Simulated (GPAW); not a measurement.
Computed results, one entry a study.

**1T-MnSSe monolayer: work function by functional and basis**

The cell holds 3 atoms: 1 Se, 1 Mn and 1 S. Cell: a = 3.402 Å, b = 3.402 Å, c = 20.770 Å, α = 90.0°, β = 90.0°, γ = 120.0°. Vacuum lies along c.

* method: GPAW, PAW setups; slab in vacuum (and 2 further levels or steps)
* program: GPAW 26.7.0
* settings of one run: mode pw, cutoff 400 eV, PBE, k mesh (9, 9), fermi-dirac smearing, smearing width 0.05 eV, nbands 160, dipole on, probe 6.8 Å, vac 9 Å, collinear spin, starting moments 0 4 0 μB
* cost: 10 runs, 14 min in all on 1 thread of Intel Xeon Platinum 8488C (Sapphire Rapids), shared host (the runs of this entry)
* notes: The relaxation of atoms and cell ran in a fully periodic cell without the dipole layer, so the atoms of this polar layer felt a small spurious field. One magnetic start was tried; another order may lie lower. The layer’s cell and atoms come from the relaxation; spin-orbit coupling and temperature are left out.
* work function, upper and lower face: 5.574 and 5.069 eV
* dipole along the normal: -0.0278 e Å

With plane waves and PBE the work function is 5.57 eV on the upper face and 5.07 eV on the lower. The two faces differ by 0.51 eV, the step that the slab's dipole makes (e p/(ε0 A) gives 0.50 eV), so the dipole layer is needed.

[Hosts, paths, dates, database ids (printed as entryN), source tags and the programs' standing remarks are cut or masked in the printed files.]
